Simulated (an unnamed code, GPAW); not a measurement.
# Ballistic transport through heptane-1,7-dithiol between two Au chains, from relaxation to T(E), part 2 of 4

Aim: the conductance of heptane-1,7-dithiol between two Au chains after relaxation, and whether geometry, basis or functional moves it most.

GPAW 26.7.0 and the unnamed code; unnamed-code plane waves; relaxation of the junction with the lead ends held (the session's first sound run).

So far. Step 2 (Relaxation): The relaxation lowered the energy of the cell by 2.29 eV.

### Step 3. Plane-wave reference (PBE)

A plane-wave run comes first: its basis does not favour the atoms, so it serves as the reference for the orbital bases.

This step: unnamed-code plane waves; Landauer transmission by layers, zero bias (unnamed code).

File input.yaml:

```yaml
crystal:
  lattice:
    - [10.8375571816, 0.0, 0.0]
    - [0.0, 11.9959724881, 0.0]
    - [0.0, 0.0, 40.3224722251]
  atoms:
    - { symbol: Au, position: [0.5, 0.5, 0.0322400867] }
    - { symbol: Au, position: [0.5, 0.5, 0.0967202601] }
    - { symbol: Au, position: [0.5, 0.5, 0.1612004334] }
    - { symbol: Au, position: [0.5, 0.5, 0.2256806068] }
    - { symbol: Au, position: [0.366391411, 0.420670149, 0.272434599] }
    - { symbol: Au, position: [0.433745922, 0.5359430116, 0.3228036894] }
    - { symbol: S, position: [0.4385499184, 0.632607699, 0.3703342068] }
    - { symbol: H, position: [0.5535468502, 0.4904441768, 0.3999558] }
    - { symbol: C, position: [0.4675590627, 0.5361856261, 0.4047207155] }
    - { symbol: H, position: [0.391688787, 0.4753695506, 0.4054254318] }
    - { symbol: H, position: [0.5516471266, 0.6620237944, 0.4355832382] }
    - { symbol: C, position: [0.4743973404, 0.6025816343, 0.4370787824] }
    - { symbol: H, position: [0.3900346851, 0.6530530403, 0.4396429017] }
    - { symbol: H, position: [0.5726396651, 0.4764486255, 0.4652281532] }
    - { symbol: C, position: [0.4897984301, 0.5290274821, 0.4679333485] }
    - { symbol: H, position: [0.4108613881, 0.4713725985, 0.4698319293] }
    - { symbol: H, position: [0.5806699424, 0.6536797565, 0.4978652316] }
    - { symbol: C, position: [0.4998623972, 0.5981479469, 0.4997705076] }
    - { symbol: H, position: [0.4188736809, 0.6534710344, 0.5016595388] }
    - { symbol: H, position: [0.5891707129, 0.4715565807, 0.5297107839] }
    - { symbol: C, position: [0.5101997617, 0.5291656087, 0.5316308478] }
    - { symbol: H, position: [0.4274252108, 0.4765495457, 0.5344050829] }
    - { symbol: H, position: [0.6100938372, 0.6534518581, 0.5597660613] }
    - { symbol: C, position: [0.5258345005, 0.602900056, 0.5624347821] }
    - { symbol: H, position: [0.4485331641, 0.6622726665, 0.5639648345] }
    - { symbol: H, position: [0.6088251964, 0.4757393311, 0.5940518105] }
    - { symbol: C, position: [0.5331807753, 0.5367652276, 0.5948353085] }
    - { symbol: H, position: [0.4471569841, 0.4913257374, 0.599787537] }
    - { symbol: S, position: [0.5633623903, 0.6335752714, 0.6290457023] }
    - { symbol: Au, position: [0.5678945733, 0.5378619485, 0.6767282624] }
    - { symbol: Au, position: [0.6355571198, 0.4244435009, 0.7274463493] }
    - { symbol: Au, position: [0.5, 0.5, 0.7743193932] }
    - { symbol: Au, position: [0.5, 0.5, 0.8387995666] }
    - { symbol: Au, position: [0.5, 0.5, 0.9032797399] }
    - { symbol: Au, position: [0.5, 0.5, 0.9677599133] }
kpoints:
  mp_grid: { grid: [1, 1, 2] }
hamiltonian:
  xc: pbe
scf:
  occupations: { method: fermi_dirac, width: 0.1 }
output:
  transmission:
    leads: [[0, 1]]
    e_range: [-2, 2]
    de: 0.025
    kmesh: [1, 1]
    reduced_basis: true
  write_potential: true
  write_density: true
  volumetric_format: npy
```

On the command line:

```console
dft run input.yaml --threads 4 --pin off --max-ram 8192MiB --backend cpu --events-out ev --progress --plain --runs-dir out
```

Numbers of over 12 decimals in the logs are rounded to 6 here.

Log:

```text
[...]
Crystal: 35 atoms, lattice volume = 5242.205 Å³
Basis set: ecut = 420 eV, 102335 PW (Γ)
Bands: 176, of which v1, the nominal top of the filled ones, is band 141 counted from 1 (140 counted from 0)
Symmetry: 1 space group operations
[...]
k-points: 2
[...]
SCF iter   1: F=—  HF=-161562.536746 eV  |F-HF|=—  |Δ(HF+E_count)|=         —  Δρ=5.43e-3  dr2=1.05e1  ethr=1.77e-3  ⟨swp⟩=10.0  Hψ=1699  notcnv=0  defer=26
[...]
SCF iter  13: F=-161561.952631 eV  HF=-161561.952631 eV  |F-HF|=3.54e-7  |Δ(HF+E_count)|=   8.20e-7  Δρ=1.04e-6  dr2=8.42e-8  ethr=3.55e-11  ⟨swp⟩=18.5  Hψ=2162  notcnv=0
SCF 1 converged in 13 iterations: F = -161561.952631 eV  dr2 = 8.42e-8
[...]
transmission: 7 of 62 steps passed
transmission: 13 of 62 steps passed
[...]
transmission: 62 of 62 steps passed
WARN: The output density's exchange-correlation potential varies sharply where the density is thin. Do not read a vacuum level from v_tot or v_xc, or from such a field of the output density. On a cell that repeats whose density bears no net charge and no dipole along the vacuum's axis use v_es (v_loc + v_h of the components); under efield.dipole_correction with no amplitude use v_es + v_field, which holds any externa [...]
SCF converged after 13 iterations
Free energy (F): -161561.952631 eV
[...]
Internal energy: -161561.451482 eV  (E = F + TS)
E sigma→0 (E₀):  -161561.702056 eV
Entropy (-TS):   -0.501150 eV (-14.319 meV/atom)
Fermi energy:    -4.541584 eV
[...]
--- Band table (eV) ---
  k-point 0: bands = [... 137 lower, -4.7867, -4.7602, -4.7417, -4.6939, -4.5520, -4.0989, -3.2499, -2.0717, ... 31 higher]
  k-point 1: bands = [... 137 lower, -4.7869, -4.7602, -4.7420, -4.6936, -4.5555, -4.0954, -3.2517, -2.0702, ... 31 higher]
--- Transmission ---
  basis      : 1137 plane waves across, 62 finite elements along
  points     : 1, standing for a mesh of 1 x 1
  filling    : by the input's occupations and mesh, since the crystals that have channels conduct as metals do. If one of these is a semiconductor, that mesh has misplaced its level
  energies   : 161 from -2.000000 to 2.000000 eV about the Fermi level, 0.025000 eV apart; the leads are filled to 0.000000 eV, and channels, transmission and decay are at 0.000000 eV
  crystal 0  : Au1, at the sites [0, 1], period 2.6000 Å, over 20.80 Å; its Hamiltonian steps by up to 33.9 meV: too much for a lead, lay more layers or, if its atoms are ordered, name the step of that order
    offset         : up to 0.0000 Å between an atom of the period and one for which it stands
    filled         : 97.2 meV over the level at which it is neutral
    channels       : 1.000000e0 a spin
    conductance    : 6.1238e13 S/m² at 300 K; may be off by some 0.0 % by where its bands' edges are placed, 70.5 % from the distance to neutral
  junction   : crystal 0 to crystal 0, 0.70 to 38.42 Å
    transmission   : 3.411594e-4 a spin
    conductance    : 2.0023e10 S/m² at 300 K (2.0061e10 on every other energy)
    error estimate : 0.2 % from the energy spacing and 0.0 % from band edges of the leads and from resonances (wavevectors taken as independent; lower de), 17.3 % from the steps of its leads' Hamiltonians or their offsets (lay more layers), 3.5 % from the distance to neutral
    resistance     : 4.9927e1 Ω µm² beyond half of each lead's own
```

Elapsed: 7.3 h, on 4 threads of Arm Neoverse N1, shared host; peak memory 5.7 GiB.

This step gave:

```yaml
free_energy: -161561.9526 eV
lead_level: 0 eV from the Fermi level
transmission_at_the_fermi_level_one_spin: 3.41e-4
open_channels_of_the_lead_at_the_fermi_level_one_spin: 1
step_of_the_potential_along_the_lead: 33.9 meV
offset_of_the_lead: 0 Å
filling_of_the_lead_less_its_bulk_value_in_size: 97.2 meV
conductance: 3.36e-4 G₀
```

One spin. The transmission, zone mean by energy, zero at the Fermi level:

energy (eV), log10 transmission, zone mean and a bar from the least value:
```
   -2.000       -0.1 ##############################
   -1.800       -3.3 ############
   -1.625       -0.4 ############################
   -1.600       -0.5 ############################
   -1.400       -1.6 ######################
   -1.325       -0.8 ##########################
   -1.200       -1.5 ######################
   -1.125       -0.8 ##########################
   -1.000       -2.2 ###################
   -0.800       -3.1 ##############
   -0.600       -3.5 ###########
   -0.400       -3.7 ##########
   -0.200       -4.3 #######
    0.000       -3.5 ############
    0.200       -3.7 ##########
    0.400       -4.1 ########
    0.600       -4.4 #######
    0.800       -4.6 #####
    1.000       -4.8 ####
    1.200       -5.0 ###
    1.400       -5.2 ##
    1.600       -5.4 #
    1.800       -5.5 #
    2.000       -5.6
```

One spin. Table of open channels, zone mean by energy, zero at the Fermi level:

energy (eV), open channels, zone mean and a bar from the least value:
```
   -2.000       3.00 ############
   -1.900       3.00 ############
   -1.800       3.00 ############
   -1.700       3.00 ############
   -1.600       3.00 ############
   -1.500       3.00 ############
   -1.400       5.00 ########################
   -1.300       5.00 ########################
   -1.200       5.00 ########################
   -1.100       6.00 ##############################
   -1.000       6.00 ##############################
   -0.900       4.00 ##################
   -0.800       4.00 ##################
   -0.700       4.00 ##################
   -0.600       4.00 ##################
   -0.500       4.00 ##################
   -0.400       4.00 ##################
   -0.300       4.00 ##################
   -0.200       3.00 ############
   -0.100       1.00 
    0.000       1.00 
    0.100       1.00 
    0.200       1.00 
    0.300       1.00 
    0.400       1.00 
    0.500       1.00 
    0.600       1.00 
    0.700       1.00 
    0.800       1.00 
    0.900       1.00 
    1.000       1.00 
    1.100       1.00 
    1.200       1.00 
    1.300       1.00 
    1.400       1.00 
    1.500       1.00 
    1.600       1.00 
    1.700       1.00 
    1.800       1.00 
    1.900       1.00 
    2.000       1.00
```

Crystal 0, spin -, k parallel (0, 0); distinct values, listed up to 1.5 1/Å. The Im kz of the slowest decaying states by energy, zero at the Fermi level:

```csv
energy (eV),decay 1 (Å⁻¹),decay 2 (Å⁻¹),decay 3 (Å⁻¹),decay 4 (Å⁻¹)
-2.0000,0.623,0.710,0.710,1.42
-1.7500,0.533,0.545,0.545,1.40
-1.5000,0.218,0.218,0.420,1.38
-1.2500,0.255,1.35,1.36,1.38
-1.0000,1.33,1.34,1.36,1.44
-0.7500,0.400,0.400,1.30,1.31
-0.5000,0.589,1.28,1.29,1.31
-0.2500,0.704,1.26,1.27,1.28
0.0000,0.120,0.121,0.250,0.788
0.2500,0.209,0.210,0.358,0.853
0.5000,0.262,0.262,0.436,0.905
0.7500,0.299,0.299,0.498,0.949
1.0000,0.326,0.326,0.548,0.986
1.2500,0.345,0.345,0.590,1.02
1.5000,0.358,0.358,0.626,1.05
1.7500,0.365,0.365,0.656,1.05
2.0000,0.367,0.368,0.682,1.02
```

Crystal 0, spin -, k parallel (0, 0). Re kz of states that move upwards against energy, zero at the Fermi level:

```csv
energy (eV),channel 1 (Å⁻¹),channel 2 (Å⁻¹),channel 3 (Å⁻¹),channel 4 (Å⁻¹),channel 5 (Å⁻¹),channel 6 (Å⁻¹)
-2.0000,-0.694,-0.694,0.643,-,-,-
-1.7500,-0.614,-0.614,0.678,-,-,-
-1.5000,-0.540,-0.540,0.716,-,-,-
-1.2500,-0.469,-0.469,0.527,0.527,0.757,-
-1.0000,-0.398,-0.398,0.221,0.805,0.912,0.912
-0.7500,-0.325,-0.324,0.404,0.867,-,-
-0.5000,-0.244,-0.243,0.521,0.956,-,-
-0.2500,-0.141,-0.140,0.608,1.16,-,-
0.0000,0.673,-,-,-,-,-
0.2500,0.723,-,-,-,-,-
0.5000,0.763,-,-,-,-,-
0.7500,0.798,-,-,-,-,-
1.0000,0.829,-,-,-,-,-
1.2500,0.856,-,-,-,-,-
1.5000,0.883,-,-,-,-,-
1.7500,0.908,-,-,-,-,-
2.0000,0.931,-,-,-,-,-
```

The electrostatic potential energy of an electron (with the applied field's), less the Fermi level, planar mean oscillates, so the rows of the table below give means over windows of 1 Å about each position, cut where the curve ends. Its first 14 maxima inside the range that stand out by 2 % of the span (Å: eV): 2.5: 6.07, 5.2: 6.00, 7.8: 5.83, 10.0: 5.22, 11.9: 5.23, 14.0: 5.23, 15.7: 4.86, 17.0: 4.85, 18.2: 4.73, 19.6: 4.74, 20.8: 4.74, 22.1: 4.72, 23.3: 4.86, 24.6: 4.86. Its first 14 minima: 1.3: 5.08, 3.9: 5.03, 6.6: 4.94, 9.1: 4.65, 11.1: 4.51, 13.0: 4.45, 15.1: 4.67, 16.3: 4.24, 17.6: 4.14, 18.8: 4.10, 20.2: 4.08, 21.5: 4.11, 22.7: 4.14, 24.0: 4.25.

Table of electrostatic potential energy of an electron (with the applied field's), less the Fermi level, planar mean by z; means over each step:

```csv
z (Å),"electrostatic potential energy of an electron (with the applied field's), less the Fermi level, planar mean (eV)"
0,5.99
1,5.29
2,5.63
3,5.79
4,5.15
5,5.86
6,5.33
7,5.27
8,5.66
9,4.78
10,5.02
11,4.61
12,5.05
13,4.55
14,5.05
15,4.73
16,4.55
17,4.63
18,4.45
19,4.37
20,4.37
21,4.48
22,4.48
23,4.51
24,4.49
25,4.74
26,5.01
27,4.64
28,4.95
29,4.72
30,4.94
31,4.78
32,5.39
33,5.54
34,5.09
35,5.88
36,5.32
37,5.49
38,5.89
39,5.19
40,5.77
```

The valence density, planar mean oscillates, so the rows of the table below give means over windows of 1 Å about each position, cut where the curve ends. Its first 14 maxima inside the range that stand out by 2 % of the span (Å: e/Å³): 1.3: 0.131, 3.9: 0.132, 6.6: 0.130, 9.1: 0.132, 11.1: 0.132, 13.0: 0.132, 16.3: 0.0434, 17.6: 0.0435, 18.8: 0.0434, 20.2: 0.0435, 21.5: 0.0433, 22.7: 0.0433, 24.0: 0.0434, 27.3: 0.132. Its first 14 minima: 2.5: 0.00962, 5.2: 0.00945, 7.8: 0.00968, 10.0: 0.0273, 11.9: 0.0219, 14.0: 0.0220, 17.0: 0.0272, 18.2: 0.0312, 19.6: 0.0291, 20.8: 0.0289, 22.1: 0.0314, 23.3: 0.0270, 26.3: 0.0220, 28.4: 0.0216.

Table of valence density, planar mean by z; means over each step:

```csv
z (Å),"valence density, planar mean (e/Å³)"
0,0.0142
1,0.0911
2,0.0470
3,0.0290
4,0.104
5,0.0176
6,0.0699
7,0.0700
8,0.0177
9,0.104
10,0.0473
11,0.107
12,0.0368
13,0.106
14,0.0324
15,0.0298
16,0.0369
17,0.0321
18,0.0368
19,0.0374
20,0.0371
21,0.0348
22,0.0362
23,0.0348
24,0.0377
25,0.0306
26,0.0260
27,0.0936
28,0.0507
29,0.0899
30,0.0587
31,0.0994
32,0.0391
33,0.0355
34,0.101
35,0.0152
36,0.0785
37,0.0609
38,0.0211
39,0.106
40,0.0304
```

The largest of the program's own error estimates on the conductance is 17 %. T at the Fermi level is 3.4e-4; the potential still steps by 33.9 meV from one lead period to the next, more than the program accepts for a lead, so the cell is too short for a firm reference, and the program's own error estimates apply.

(Part 2 of 4 ends here.)

[Logs are printed without paths, hosts, clocks, repeated set-up lines and the standing remarks that a program may print on its own settings, such as how far it seeks lower states.]

[Hosts, paths, dates, database ids (printed as entryN), source tags and the programs' standing remarks are cut or masked in the printed files.]
